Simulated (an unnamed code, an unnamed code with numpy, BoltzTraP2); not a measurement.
# CsCuBr2 (invented, CuAu-ordered zincblende type): band edges, effective masses and transport, part 3 of 3

Aim: where do the bands of CsCuBr2 (invented, CuAu-ordered zincblende type) have their extrema, how heavy are electrons and holes, and what Seebeck coefficient follows?

unnamed code; DFT PBE, scalar-relativistic, plane waves, PAW.

So far, gap on the ground-state mesh (eV): step 2 (a first look on a coarse mesh) 1.11; step 3 (relaxing cell and atoms) 0.986; step 4 (relaxing cell and atoms, k-mesh 6×6×4, smearing width 0.02 eV) 1.02; step 8 (k-mesh 6×6×4, smearing width 0.01 eV, other band count) 1.02. Also electron density-of-states mass at 300 K (m_e): step 9 (Boltzmann transport at constant relaxation time) 0.369.

### 10. The same bands in BoltzTraP2

A public code on the same bands checks the own sums.

This step: DFT PBE, scalar-relativistic, plane waves, PAW; rigid bands, constant relaxation time (BoltzTraP2 26.3.1).

The run is started by

```bash
> btp2 -vv -n 2 interpolate -m 8 -e -0.1 -E 0.1 boltztrap.boltztrap
> btp2 -vv -n 2 integrate interpolation.bt2 300:1000:300
```

The job ended after 3.6 s (2 threads of Arm Neoverse V2, shared host; peak memory 0.59 GiB; 3.9 s of CPU time).

Resolved: 1.6 or more steps of the interpolation mesh to the thermal or Fermi wavevector, and some 400 points in the thermal shell; interpolated between the rows of .condtens and .halltens to the stated doping; y agrees with x. Transport, by row:

```
T (K)  doping (cm^-3, + holes)  mu - E_VBM (eV)  S x (uV/K)  S z (uV/K)  sigma/tau x (1/(Ω m s))  sigma/tau z (1/(Ω m s))  kappa_e/tau x (W/(m K s))  kappa_e/tau z (W/(m K s))  R_H xyz, B along z (cm³/C)  resolved by the mesh
  300                 -1.00e21              1.8       -15.2       -16.3                  5.23e19                  3.82e19                    3.98e14                    3.00e14                    -0.00592                   yes
  300                 -3.00e20            1.419         -22       -22.7                  2.00e19                  1.44e19                    1.49e14                    1.09e14                     -0.0205                    no
  300                 -1.00e20            1.225       -56.5         -51                  7.30e18                  5.38e18                    5.34e13                    4.02e13                     -0.0642                    no
  300                 -3.00e19            1.112        -108      -109.8                  2.45e18                  1.82e18                    1.50e13                    1.10e13                      -0.205                    no
  300                 -1.00e19            1.055      -179.6      -178.8                  8.16e17                  6.08e17                    4.97e12                    3.69e12                      -0.633                    no
  300                 -1.00e18            0.982      -360.7      -368.5                  8.47e16                  6.11e16                    4.89e11                    3.31e11                       -6.18                    no
  300                  1.00e18             0.18       775.5       769.4                  8.40e15                  1.21e15                    2.58e10                     3.80e9                        4.34                   yes
  300                  1.00e19           0.1204       577.1       571.1                  8.40e16                  1.21e16                    2.59e11                    3.80e10                       0.433                   yes
  300                  3.00e19           0.0919       482.5       476.6                  2.51e17                  3.62e16                    7.77e11                    1.14e11                       0.144                   yes
  300                  1.00e20           0.0602       378.9       373.4                  8.32e17                  1.20e17                    2.58e12                    3.75e11                      0.0429                   yes
  300                  3.00e20           0.0302       284.7       280.4                  2.45e18                  3.49e17                    7.68e12                    1.10e12                       0.014                   yes
  300                  1.00e21          -0.0063       181.8       180.7                  7.64e18                  1.07e18                    2.50e13                    3.34e12                      0.0038                   yes
  600                 -1.00e21            1.796       -27.1       -26.9                  5.29e19                  3.90e19                    7.66e14                    5.46e14                    -0.00581                   yes
  600                 -3.00e20            1.413       -53.5       -51.6                  2.00e19                  1.45e19                    2.76e14                    2.02e14                     -0.0204                   yes
  600                 -1.00e20            1.214       -99.3       -98.2                  7.34e18                  5.42e18                    9.57e13                    7.07e13                     -0.0626                   yes
  600                 -3.00e19            1.087      -175.2      -174.8                  2.34e18                  1.74e18                    2.73e13                    2.00e13                      -0.208                    no
  600                 -1.00e19             1.01      -260.9      -261.1                  7.93e17                  5.88e17                    8.88e12                    6.49e12                      -0.625                   yes
  600                 -1.00e18           0.8814      -454.5      -455.5                  8.01e16                  5.92e16                    8.80e11                    6.38e11                       -6.25                   yes
  600                  1.00e18           0.4082       819.6         791                  5.88e15                  7.97e14                    5.50e10                    1.82e10                        1.33                   yes
  600                  1.00e19           0.2891       624.2       608.7                  5.87e16                  7.90e15                    3.38e11                    2.77e10                       0.146                   yes
  600                  3.00e19           0.2321       529.5         514                  1.76e17                  2.37e16                    1.01e12                    7.95e10                      0.0479                   yes
  600                  1.00e20           0.1693       425.7       410.1                  5.84e17                  7.85e16                    3.37e12                    2.63e11                      0.0137                   yes
  600                  3.00e20            0.111       330.8       314.7                  1.73e18                  2.32e17                    1.02e13                    7.85e11                     0.00395                   yes
  600                  1.00e21           0.0432       226.2       208.4                  5.51e18                  7.31e17                    3.45e13                    2.57e12                     4.61e-4                   yes
  900                 -1.00e21            1.788       -40.6       -36.5                  5.24e19                  3.82e19                    1.11e15                    7.43e14                     -0.0058                   yes
  900                 -3.00e20            1.401       -78.9       -77.7                  1.96e19                  1.42e19                    3.87e14                    2.83e14                     -0.0204                   yes
  900                 -1.00e20            1.192      -138.1      -136.7                  7.16e18                  5.27e18                    1.32e14                    9.62e13                     -0.0623                   yes
  900                 -3.00e19            1.046      -224.3      -223.2                  2.25e18                  1.66e18                    3.87e13                    2.82e13                      -0.208                   yes
  900                 -1.00e19           0.9453      -313.1      -312.5                  7.62e17                  5.64e17                    1.29e13                    9.30e12                      -0.624                   yes
  900                 -1.00e18           0.7731      -478.6      -490.9                  9.24e16                  6.78e16                    3.38e12                    1.32e12                       -5.13                   yes
  900                  1.00e18           0.6315      -229.9      -560.7                  2.08e16                  1.17e16                    8.61e12                    1.45e12                       -16.5                   yes
  900                  1.00e19           0.4666       599.7       355.9                  5.07e16                  7.25e15                    3.91e12                    2.10e12                      -0.382                   yes
  900                  3.00e19           0.3814         552       492.8                  1.47e17                  1.81e16                    2.57e12                    8.99e11                     -0.0311                   yes
  900                  1.00e20           0.2874       453.7       420.9                  4.86e17                  5.88e16                    5.00e12                    5.04e11                    -0.00627                   yes
  900                  3.00e20           0.2005       359.4       328.3                  1.44e18                  1.74e17                    1.41e13                    8.42e11                    -0.00249                   yes
  900                  1.00e21           0.1008       255.3         222                  4.67e18                  5.51e17                    4.77e13                    2.58e12                    -0.00128                   yes
```

Where its mesh resolves the carriers it lies within 4 µV/K of the own sums, in the mean over directions.

### 11. Transport again, with the gap or the interpolation changed

Another number of star functions tests whether the interpolation has settled.

This step: DFT PBE, scalar-relativistic, plane waves, PAW (unnamed code with numpy post-processing).

This step gave:

```
electron density-of-states mass at 300 K : 0.371 m_e, all valleys; rough where light
```

Mean of the diagonal. Seebeck coefficient against n-type doping:

```
n-type doping (cm^-3)  300 K (μV/K)  600 K (μV/K)  900 K (μV/K)
               1.0e17             -          -651          -509
               1.0e18             -          -455          -482
               3.0e18             -          -361          -411
               1.0e19             -          -261          -313
               3.0e19             -             -          -224
               1.0e20             -         -98.2          -137
               3.0e20         -25.2         -53.1         -78.6
               1.0e21         -11.2         -26.7         -39.1
```

Mean of the diagonal. Table of Seebeck coefficient by p-type doping:

```
p-type doping (cm^-3)  300 K (μV/K)  600 K (μV/K)  900 K (μV/K)
               1.0e17           973           534          -502
               1.0e18           774           810          -343
               3.0e18           680           722           125
               1.0e19           576           619           519
               3.0e19           482           525           532
               1.0e20           378           421           443
               3.0e20           284           326           349
               1.0e21           182           220           244
```

The hot, lightly doped rows show conduction by both carriers. Its onset is set by the gap, which a semilocal level does not get right.

Settings: bands on 12×12×8 points, 215 star functions (1 a point), sums on 42×42×28; no shift of the gap.

For p-type 1e18 cm⁻³ at 900 K the Seebeck coefficient goes from -344 to -343 µV/K.

### 12. Summary of results

* gap: 1.024 eV, indirect
* valence-band maximum: Γ–M at 0.34
* conduction-band minimum: Γ
* electron masses (mₑ): 0.319, 0.319, 0.446
* hole masses (mₑ): 1.82, 3.39, 8.33
* hole valleys: 4
* Seebeck coefficient at 300 K, n-type 1e19 cm⁻³ (x, y, z): -177, -177, -180 µV/K
* Seebeck coefficient at 300 K, p-type 1e19 cm⁻³ (x, y, z): 578, 578, 572 µV/K

In words: CsCuBr2 (invented, CuAu-ordered zincblende type) has an indirect gap of 1.02 eV at this level, from Γ–M at 0.34 to Γ, with conductivity masses of 0.35 mₑ (from the curvature) for electrons and 3.1 mₑ for holes. At 1e20 cm⁻³ and 300 K the power factor over τ is larger for holes, by a factor of 4.7; equal relaxation times are assumed, which favours heavy bands. At low doping and high temperature, carriers excited across this gap cut the Seebeck coefficient and raise the Lorenz number. BoltzTraP2 and the finer own interpolation differ by 0 µV/K in the median over 30 shared points, 3 at most. Between 1e17 and 1e18 cm⁻³ the Seebeck coefficient of holes falls by 198 µV/K, the (k/e) ln 10 = 198 µV/K a decade of a non-degenerate gas. At 300 K and 1e18 cm⁻³ the holes give a Lorenz number of 1.02e-8 V²/K², against 1.86e-8 for one parabolic band: bands that are flat along one direction or narrow against kT pull it down (1.49e-8 in two dimensions). Holes this heavy tend to trap themselves as small polarons, for which band transport fails. Semilocal functionals usually give gaps that are too small, and light masses that are too light along with them. Spin–orbit coupling is left out, which can shift and split bands of the heavier elements. The structure was built on a prototype and is not known to exist; its stability against other structures was not tested.

[Launcher and loader lines and one remark on files are left out of these logs.]

[Logs are printed without paths, hosts, clocks, repeated set-up lines and the standing remarks that a program may print on its own settings, such as how far it seeks lower states.]

[Hosts, paths, dates, database ids (printed as entryN), source tags and the programs' standing remarks are cut or masked in the printed files.]
